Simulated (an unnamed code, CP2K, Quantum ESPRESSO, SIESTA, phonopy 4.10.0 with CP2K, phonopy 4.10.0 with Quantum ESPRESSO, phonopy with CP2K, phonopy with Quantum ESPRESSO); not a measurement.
# ZrSeS (P3m1): modes at Γ in several programs

Wanted: relaxed cell and Γ modes of ZrSeS (P3m1), from more than one program.

Method: DFT LDA, scalar-relativistic, plane waves, JTH PAW pseudopotentials (first level), in Quantum ESPRESSO 7.5.

Report form: the programs' logs are mostly left out.

### Step 1. Starting point

The cell holds 3 atoms: 1 Zr, 1 S and 1 Se. Cell: a = 3.750 Å, b = 3.750 Å, c = 20.000 Å, α = 90.0°, β = 90.0°, γ = 120.0°. Vacuum lies along c.

### Step 2. A probe with smearing

A cheap run with smearing and empty bands tells whether the crystal has a gap, which sets the smearing width and the k meshes later on.

This step: DFT LDA, scalar-relativistic, plane waves, PAW; PAW set soft_1 (unnamed code).

Contents of input.yaml:

```yaml
crystal:
  lattice:
    - [3.75, 0.0, 0.0]
    - [-1.875, 3.2476, 0.0]
    - [0.0, 0.0, 20.0]
  atoms:
    - { symbol: Zr, position: [0.0, 0.0, 0.5] }
    - { symbol: S, position: [0.333333, 0.666667, 0.575] }
    - { symbol: Se, position: [0.666667, 0.333333, 0.42] }
kpoints:
  mp_grid: { grid: [6, 6, 1] }
hamiltonian:
  xc: lda
  pseudopotentials: { kind: paw, paw: { folder: soft_1 }, xc_functional: pbe }
scf:
  occupations: { method: gaussian, width: 0.1 }
output:
  forces: true
  stress: true
  eigenvalues: true
```

Started as:

```sh
dft run input.yaml --threads 2 --pin off --max-ram 5120MiB --backend cpu --events-out ev --progress --plain --runs-dir out
```

It took 2.4 s on 2 threads of Arm Neoverse V2, shared host; peak memory 0.37 GiB.

Worked out from the results:

```yaml
gap_on_the_k_mesh: 0.6245 eV
area_per_atom: 4.059 Å²
```

A gap of 0.62 eV opens on this mesh, so the crystal is taken as an insulator.

### Step 3. The level's own cell, Quantum ESPRESSO LDA

A level has its own equilibrium cell, which is sought here; levels that aren't relaxed below take the first one's cell. Plane waves with JTH PAW potentials: the basis doesn't move with the atoms and converges with the cutoff.

This step: DFT LDA, scalar-relativistic, plane waves, JTH PAW pseudopotentials (Quantum ESPRESSO 7.5).

Contents of relax.py:

```python
import os
import numpy as np
from ase.io import read, write
from ase.calculators.espresso import Espresso, EspressoProfile
from ase.constraints import FixSymmetry
from ase.optimize import BFGS
from ase.filters import FrechetCellFilter

def calculator(label):
    return Espresso(profile=EspressoProfile(command='mpirun -n 2 pw.x -nk 2', pseudo_dir=os.path.abspath('pseudo')), directory=label,
                    pseudopotentials={'Zr': 'Zr.upf', 'S': 'S.upf', 'Se': 'Se.upf'}, kpts=(9, 9, 1),
                    input_data=dict(ecutwfc=54.0, ecutrho=270.0, occupations='smearing', smearing='gaussian', degauss=0.002, conv_thr=1e-10,
                                    mixing_beta=0.7, electron_maxstep=200, tprnfor=True, tstress=True))

atoms = read('POSCAR')
atoms.set_constraint(FixSymmetry(atoms, symprec=1e-3))
atoms.calc = calculator('relax')
opt = BFGS(FrechetCellFilter(atoms, mask=[1, 1, 0, 0, 0, 1]), trajectory='relax.traj')
if not opt.run(fmax=0.002, steps=80):
    raise RuntimeError('relaxation not converged')
print('cell', atoms.cell.cellpar().round(4), 'volume per atom', round(atoms.get_volume() / len(atoms), 4))
```

Contents of POSCAR:

```
Zr S  Se
 1.0000000000000000
     3.7500000000000000    0.0000000000000000    0.0000000000000000
    -1.8750000000000000    3.2475999999999998    0.0000000000000000
     0.0000000000000000    0.0000000000000000   20.0000000000000000
 Zr  S   Se 
   1   1   1
Direct
  0.0000000000000000  0.0000000000000000  0.5000000000000000
  0.3333330000000000  0.6666670000000000  0.5750000000000001
  0.6666670000000000  0.3333330000000000  0.4200000000000000
```

Started as:

```sh
python relax.py
```

Relaxation path:

| step | energy less that of the first step (eV) | largest force (eV/Å) | volume (Å³) |
| --- | --- | --- | --- |
| 1 | 0.0000 | 1.3666 | 243.57 |
| 2 | -0.0647 | 1.0566 | 241.18 |
| 3 | -0.1567 | 0.3051 | 232.33 |
| 4 | -0.1597 | 0.0960 | 233.37 |
| 5 | -0.1601 | 0.0637 | 233.13 |
| 6 | -0.1606 | 0.0483 | 232.41 |
| 7 | -0.1607 | 0.0480 | 232.30 |
| 8 | -0.1609 | 0.0164 | 231.56 |
| 9 | -0.1610 | 0.0038 | 231.52 |
| 10 | -0.1610 | 0.0001 | 231.53 |

| cell as run | before | after | change |
| --- | --- | --- | --- |
| a (Å) | 3.750 | 3.656 | -2.5 % |
| b (Å) | 3.750 | 3.656 | -2.5 % |

The atoms that moved most (Å, along periodic axes as changes of fractional coordinates times the final cell, across vacuum about the mean position):

| atom | dx | dy | dz | length |
| --- | --- | --- | --- | --- |
| S2 | 0.000 | 0.000 | -0.071 | 0.071 |
| Zr1 | 0.000 | 0.000 | 0.047 | 0.047 |
| Se3 | 0.000 | 0.000 | 0.024 | 0.024 |

Final coordinates:

```
CELL_PARAMETERS angstrom
3.65618 0.00000 0.00000
-1.82809 3.16634 0.00000
0.00000 0.00000 20.00000
ATOMIC_POSITIONS crystal
Zr 0.00000 0.00000 0.50234
S 0.33333 0.66667 0.57147
Se 0.66667 0.33333 0.42119
```

Numbers from this step:

```
area per atom : 3.859 Å²
```

The cutoff is raised for this step, since the stress converges more slowly than the forces and a low one would shrink the cell.

### Step 4. Displaced cells, Quantum ESPRESSO LDA (own cell)

At the zone centre all cells move alike, so single atoms of the unit cell are moved, by 0.02 Å along the few directions that symmetry leaves unlike. In this tall cell the chosen directions point almost along c, so the in-plane shifts are only some thousandths of an Å and the in-plane and shear modes carry more noise.

Contents of forces.py:

```python
import os
import numpy as np
from ase.io import read, write
from ase.calculators.espresso import Espresso, EspressoProfile
from glob import glob

def calculator(label):
    return Espresso(profile=EspressoProfile(command='mpirun -n 2 pw.x -nk 2', pseudo_dir=os.path.abspath('pseudo')), directory=label,
                    pseudopotentials={'Zr': 'Zr.upf', 'S': 'S.upf', 'Se': 'Se.upf'}, kpts=(9, 9, 1),
                    input_data=dict(ecutwfc=40.0, ecutrho=200.0, occupations='smearing', smearing='gaussian', degauss=0.002, conv_thr=1e-10,
                                    mixing_beta=0.7, electron_maxstep=200, tprnfor=True, tstress=False))

forces = []
for name in sorted(glob('POSCAR-*')):
    atoms = read(name, format='vasp')
    atoms.calc = calculator(name.replace('POSCAR', 'disp'))
    forces.append(atoms.get_forces())
    print(name, 'energy', round(atoms.get_potential_energy(), 6), 'eV  largest force', round(float(abs(forces[-1]).max()), 5), 'eV/A', flush=True)
np.save('forces.npy', np.array(forces))
```

Contents of POSCAR:

```
Zr S  Se
 1.0000000000000000
     3.6561750900210144    0.0000000000000000    0.0000000000000000
    -1.8280875200105071    3.1663405230758115    0.0000000000000000
     0.0000000000000000    0.0000000000000000   20.0000000000000000
 Zr  S   Se 
   1   1   1
Direct
  0.0000000000000000  0.0000000000000000  0.5023406000000000
  0.3333333333333333  0.6666666666666666  0.5714659000000000
  0.6666666666666666  0.3333333333333333  0.4211936000000000
```

Contents of displace.py:

```python
import phonopy
from phonopy.interface.calculator import read_crystal_structure, write_supercells_with_displacements

cell, info = read_crystal_structure('POSCAR', interface_mode='vasp')
ph = phonopy.Phonopy(cell, supercell_matrix=[1, 1, 1], primitive_matrix='P')
ph.generate_displacements(distance=0.02)
write_supercells_with_displacements('vasp', ph.supercell, ph.supercells_with_displacements)
ph.save('phonopy_disp.yaml')
print(len(ph.supercells_with_displacements), 'displaced supercells of', len(ph.supercell), 'atoms')
```

Started as:

```sh
python displace.py
python forces.py
```

The largest force components lie between 0.18 and 0.30 eV/Å. The forces are taken at 40 Ry, well under the cutoff of the relaxation, so they carry a larger basis error.

### Step 5. From forces to phonons, Quantum ESPRESSO LDA (own cell)

Forces over shifts give the constants, symmetry fills in the rest, and the drift of the forces is removed so that the acoustic modes vanish at Γ.

Contents of phonons.py:

```python
import numpy as np
import phonopy

ph = phonopy.load('phonopy_disp.yaml', produce_fc=False, is_nac=False)
f = np.load('forces.npy')
ph.forces = f - f.mean(axis=1, keepdims=True)
ph.produce_force_constants()
ph.symmetrize_force_constants()
ph.run_qpoints([[0, 0, 0]])
print('THz', np.round(ph.qpoints.frequencies[0], 3))
ph.set_irreps([0, 0, 0], degeneracy_tolerance=0.05)
ph.show_irreps()
```

Started as:

```sh
python phonons.py
```

Numbers from this step:

- highest optical zone-centre mode (no LO-TO term): 323.4 cm⁻¹
- lowest optical zone-centre mode: 119.1 cm⁻¹

No LO-TO term; unit eigenvectors of the mass-weighted matrix. The modes at Γ (shares of kinetic energy by element, %):

| mode | frequency (cm⁻¹) | Zr % | S % | Se % |
| --- | --- | --- | --- | --- |
| 1 | 0.0 | 45 | 16 | 39 |
| 2 | 0.0 | 45 | 16 | 39 |
| 3 | 0.0 | 45 | 16 | 39 |
| 4 | 119.1 | 48 | 0 | 52 |
| 5 | 119.1 | 48 | 0 | 52 |
| 6 | 229.3 | 7 | 84 | 9 |
| 7 | 229.3 | 7 | 84 | 9 |
| 8 | 231.6 | 22 | 18 | 60 |
| 9 | 323.4 | 33 | 66 | 1 |

Displacements in mode 4 (119.1 cm⁻¹), the largest set to 1:
```
Zr1 -0.90  0.00  0.00
S2   0.09  0.00  0.00
Se3  1.00  0.00  0.00
```

Displacements in mode 9 (323.4 cm⁻¹), the largest set to 1:
```
Zr1  0.00  0.00 -0.42
S2   0.00  0.00  1.00
Se3  0.00  0.00  0.07
```

The lowest optical mode at Γ lies at 119 cm⁻¹.

### Step 6. The level's own cell, SIESTA LDA DZP

A level has its own equilibrium cell, which is sought here; levels that aren't relaxed below take the first one's cell. Strictly confined atomic orbitals (DZP) keep the basis small; forces then carry an error of the basis and a ripple from the real-space grid.

This step: DFT LDA, numerical atomic orbitals (DZP), PseudoDojo norm-conserving pseudopotentials converted to PSML (SIESTA 5.4.2).

Contents of relax.py:

```python
import os
import numpy as np
from ase.io import read, write
from ase.units import Rydberg
from ase.calculators.siesta import Siesta
from ase.calculators.siesta.parameters import Species
from ase.constraints import FixSymmetry
from ase.optimize import BFGS
from ase.filters import FrechetCellFilter

def calculator(label):
    return Siesta(label='siesta', directory=label, command='mpirun -n 2 siesta < PREFIX.fdf > PREFIX.out', xc='PW92', basis_set='DZP',
                  energy_shift=0.002 * Rydberg, mesh_cutoff=800 * Rydberg, spin='non-polarized', pseudo_path=os.path.abspath('pseudo'), symlink_pseudos=True,
                  species=[Species(symbol=e, basis_set='DZP', pseudopotential=e + '.psml') for e in ['Zr', 'S', 'Se']],
                  fdf_arguments={'kgrid.MonkhorstPack': ['9 0 0 0.0', '0 9 0 0.0', '0 0 1 0.0'], 'SCF.DM.Tolerance': 1e-6, 'MaxSCFIterations': 200, 'SCF.MustConverge': True,
                                 'ElectronicTemperature': '0.01 eV', 'SCF.Mixer.Weight': 0.2, 'SCF.Mixer.History': 8, 'Diag.ParallelOverK': True,
                                 'Grid.CellSampling': ['0.5 0.5 0.0', '0.5 0.0 0.5', '0.0 0.5 0.5']})

atoms = read('POSCAR')
atoms.set_constraint(FixSymmetry(atoms, symprec=1e-3))
atoms.calc = calculator('relax')
opt = BFGS(FrechetCellFilter(atoms, mask=[1, 1, 0, 0, 0, 1]), trajectory='relax.traj')
if not opt.run(fmax=0.002, steps=80):
    raise RuntimeError('relaxation not converged')
print('cell', atoms.cell.cellpar().round(4), 'volume per atom', round(atoms.get_volume() / len(atoms), 4))
```

POSCAR is that of step 4.

Started as:

```sh
python relax.py
```

The run was cut off at its time limit.

The time allotted to this level ran out, so this level gives no phonons.

### Step 7. Relaxing the atoms, CP2K LDA DZVP-MOLOPT-SR-GTH

The cell is kept, and the atoms are brought to rest at this level, so that the force constants belong to its own geometry. Gaussian orbitals (DZVP-MOLOPT-SR-GTH) carry the states and a plane-wave grid the density; both limit the forces.

This step: DFT LDA, Gaussian and plane waves, DZVP-MOLOPT-SR-GTH basis, GTH pseudopotentials (CP2K 2026.2).

Contents of relax.py:

```python
import os
import numpy as np
from ase.io import read, write
from ase.units import Rydberg
from ase.calculators.cp2k import CP2K
from ase.constraints import FixSymmetry
from ase.optimize import BFGS

INP = '''&FORCE_EVAL
 &DFT
  &XC
   &XC_FUNCTIONAL PADE
   &END
  &END
  &MGRID
   REL_CUTOFF 60
  &END
  &QS
   EPS_DEFAULT 1E-12
  &END
  &KPOINTS
   SCHEME MONKHORST-PACK 9 9 1
   GAMMA_CENTERED T
  &END
  &SCF
   EPS_SCF 2E-8
   SCF_GUESS ATOMIC
   ADDED_MOS 8
   &DIAGONALIZATION
   &END
   &MIXING
    METHOD BROYDEN_MIXING
    ALPHA 0.2
    NBUFFER 10
   &END
   &SMEAR
    METHOD FERMI_DIRAC
    ELECTRONIC_TEMPERATURE 300
   &END
  &END
 &END
&END'''

def calculator(label):
    return CP2K(command='mpirun -n 2 cp2k.psmp -s', label=label, xc=None, basis_set='DZVP-MOLOPT-SR-GTH', basis_set_file='BASIS_MOLOPT',
                potential_file='GTH_POTENTIALS', pseudo_potential='GTH-PADE', cutoff=800 * Rydberg, max_scf=200,
                stress_tensor=False, print_level='MEDIUM', inp=INP)

atoms = read('POSCAR')
atoms.set_constraint(FixSymmetry(atoms, symprec=1e-3))
atoms.calc = calculator('relax')
opt = BFGS(atoms, trajectory='relax.traj')
if not opt.run(fmax=0.002, steps=80):
    raise RuntimeError('relaxation not converged')
print('cell', atoms.cell.cellpar().round(4), 'volume per atom', round(atoms.get_volume() / len(atoms), 4))
```

POSCAR is that of step 6.

Started as:

```sh
python relax.py
```

No atom moved by 0.005 Å in the relaxation.

The free energy falls by 0.0 meV an atom, and the optimiser's largest gradient ends at 6.3e-4 eV/Å.

### Step 8. Forces on displaced atoms, CP2K LDA DZVP-MOLOPT-SR-GTH

In this tall cell the chosen directions point almost along c, so the in-plane shifts are only some thousandths of an Å and the in-plane and shear modes carry more noise.

Contents of forces.py:

```python
import os
import numpy as np
from ase.io import read, write
from ase.units import Rydberg
from ase.calculators.cp2k import CP2K
from glob import glob

INP = '''&FORCE_EVAL
 &DFT
  &XC
   &XC_FUNCTIONAL PADE
   &END
  &END
  &MGRID
   REL_CUTOFF 60
  &END
  &QS
   EPS_DEFAULT 1E-12
  &END
  &KPOINTS
   SCHEME MONKHORST-PACK 9 9 1
   GAMMA_CENTERED T
  &END
  &SCF
   EPS_SCF 2E-8
   SCF_GUESS ATOMIC
   ADDED_MOS 8
   &DIAGONALIZATION
   &END
   &MIXING
    METHOD BROYDEN_MIXING
    ALPHA 0.2
    NBUFFER 10
   &END
   &SMEAR
    METHOD FERMI_DIRAC
    ELECTRONIC_TEMPERATURE 300
   &END
  &END
 &END
&END'''

def calculator(label):
    return CP2K(command='mpirun -n 2 cp2k.psmp -s', label=label, xc=None, basis_set='DZVP-MOLOPT-SR-GTH', basis_set_file='BASIS_MOLOPT',
                potential_file='GTH_POTENTIALS', pseudo_potential='GTH-PADE', cutoff=800 * Rydberg, max_scf=200,
                stress_tensor=False, print_level='MEDIUM', inp=INP)

forces = []
for name in sorted(glob('POSCAR-*')):
    atoms = read(name, format='vasp')
    atoms.calc = calculator(name.replace('POSCAR', 'disp'))
    forces.append(atoms.get_forces())
    print(name, 'energy', round(atoms.get_potential_energy(), 6), 'eV  largest force', round(float(abs(forces[-1]).max()), 5), 'eV/A', flush=True)
    atoms.calc.close()
np.save('forces.npy', np.array(forces))
```

Contents of POSCAR:

```
Zr S  Se
 1.0000000000000000
     3.6561750900210144    0.0000000000000000    0.0000000000000000
    -1.8280875200105071    3.1663405230758115    0.0000000000000000
     0.0000000000000000    0.0000000000000000   20.0000000000000000
 Zr  S   Se 
   1   1   1
Direct
  0.0000000000000000  0.0000000000000000  0.5024080000000000
  0.3333333333333333  0.6666666666666666  0.5714304000000000
  0.6666666666666666  0.3333333333333333  0.4211618000000000
```

displace.py is that of step 4.

Started as:

```sh
python displace.py
python forces.py
```

Worked out from the results:

```
net force left over, by displaced cell : 6.00e-5, 1.00e-5, 6.00e-5, 6.00e-5, 6.00e-5, 6.00e-5 eV/Å
```

The largest force components lie between 0.19 and 0.31 eV/Å.

### Step 9. Force constants by phonopy, CP2K LDA DZVP-MOLOPT-SR-GTH

phonons.py is that of step 5.

Started as:

```sh
python phonons.py
```

Numbers from this step:

- highest optical zone-centre mode (no LO-TO term): 326.3 cm⁻¹
- lowest optical zone-centre mode: 119.8 cm⁻¹

No LO-TO term; unit eigenvectors of the mass-weighted matrix. Modes at Γ, with each element's share of the kinetic energy:

| mode | frequency (cm⁻¹) | Zr % | S % | Se % |
| --- | --- | --- | --- | --- |
| 1 | 0.0 | 45 | 16 | 39 |
| 2 | 0.0 | 45 | 16 | 39 |
| 3 | 0.0 | 45 | 16 | 39 |
| 4 | 119.8 | 48 | 0 | 51 |
| 5 | 119.8 | 48 | 0 | 51 |
| 6 | 231.4 | 7 | 84 | 10 |
| 7 | 231.4 | 7 | 84 | 10 |
| 8 | 234.6 | 22 | 18 | 60 |
| 9 | 326.3 | 33 | 67 | 1 |

The highest optical mode goes from 323.4 cm⁻¹ in the first level to 326.3 cm⁻¹ in the same cell.

### Step 10. Side by side: Quantum ESPRESSO LDA JTH PAW 40 (own cell) and CP2K LDA DZVP-MOLOPT-SR-GTH 800

Modes are matched by rank at each shared wavevector, so modes of unlike symmetry can be paired where their order differs.

Numbers from this step:

```
root-mean-square difference : 2.14 cm⁻¹
largest difference          : 3.03 cm⁻¹
```

Mode numbers are those of the first run; the acoustic modes at Γ are left out. Frequencies side by side, by row:

| q (reciprocal lattice) | mode | Quantum ESPRESSO LDA JTH PAW 40 (own cell) (cm⁻¹) | CP2K LDA DZVP-MOLOPT-SR-GTH 800 (cm⁻¹) |
| --- | --- | --- | --- |
| 0 0 0 | 4 | 119.1 | 119.8 |
| 0 0 0 | 5 | 119.1 | 119.8 |
| 0 0 0 | 6 | 229.3 | 231.4 |
| 0 0 0 | 7 | 229.3 | 231.4 |
| 0 0 0 | 8 | 231.6 | 234.6 |
| 0 0 0 | 9 | 323.4 | 326.3 |

The largest difference on the solved modes is 3.0 cm⁻¹, 0.94 % of the first level's highest frequency, between 232 and 235 cm⁻¹ as paired by rank.

### Step 11. The ladder

Results are set side by side.

Optical modes at the zone centre, no LO-TO term. Levels:

| level | volume (Å³/atom) | highest (cm⁻¹) | median (cm⁻¹) | lowest optical (cm⁻¹) | imaginary modes |
| --- | --- | --- | --- | --- | --- |
| Quantum ESPRESSO LDA JTH PAW 40 (own cell) | 77.18 | 323.4 | 229.3 | 119.1 | 0 |
| CP2K LDA DZVP-MOLOPT-SR-GTH 800 | 77.18 | 326.3 | 231.4 | 119.8 | 0 |

The highest mode spans 323.4 to 326.3 cm⁻¹ over the rows.

### Step 12. Summary of results

```
space group after relaxation                                                : P3m1
highest and lowest optical mode, Quantum ESPRESSO LDA JTH PAW 40 (own cell) : 323 and 119 cm⁻¹
highest and lowest optical mode, CP2K LDA DZVP-MOLOPT-SR-GTH 800            : 326 and 120 cm⁻¹
highest optical zone-centre mode (no LO-TO term) (first level)              : 323.4 cm⁻¹
```

In words: With Quantum ESPRESSO LDA the optical modes of ZrSeS at the zone centre run from 119 to 323 cm⁻¹, so it is stable at Γ. In the first level's cell, CP2K LDA DZVP-MOLOPT-SR-GTH 800 misses Quantum ESPRESSO LDA JTH PAW 40 by 0.66 % of its highest frequency (root mean square). Where modes are paired by rank, a crossing of modes can hide larger changes than these shares show. No phonons were obtained from SIESTA LDA DZP. No row of the table has an imaginary mode at the zone centre; other wavevectors were not solved. These are harmonic frequencies at zero temperature: anharmonic shifts and linewidths and thermal expansion are left out. The sheet is repeated along c with vacuum between and no cut of the Coulomb interaction. The unnamed code's run uses PAW files made for PBE under another functional. The sheet was typed on a prototype.

[Host names and launcher messages were left out of these logs when they were recorded.]

[Logs are printed without paths, hosts, clocks, repeated set-up lines and the standing remarks that a program may print on its own settings, such as how far it seeks lower states.]

[Hosts, paths, dates, database ids (printed as entryN), source tags and the programs' standing remarks are cut or masked in the printed files.]
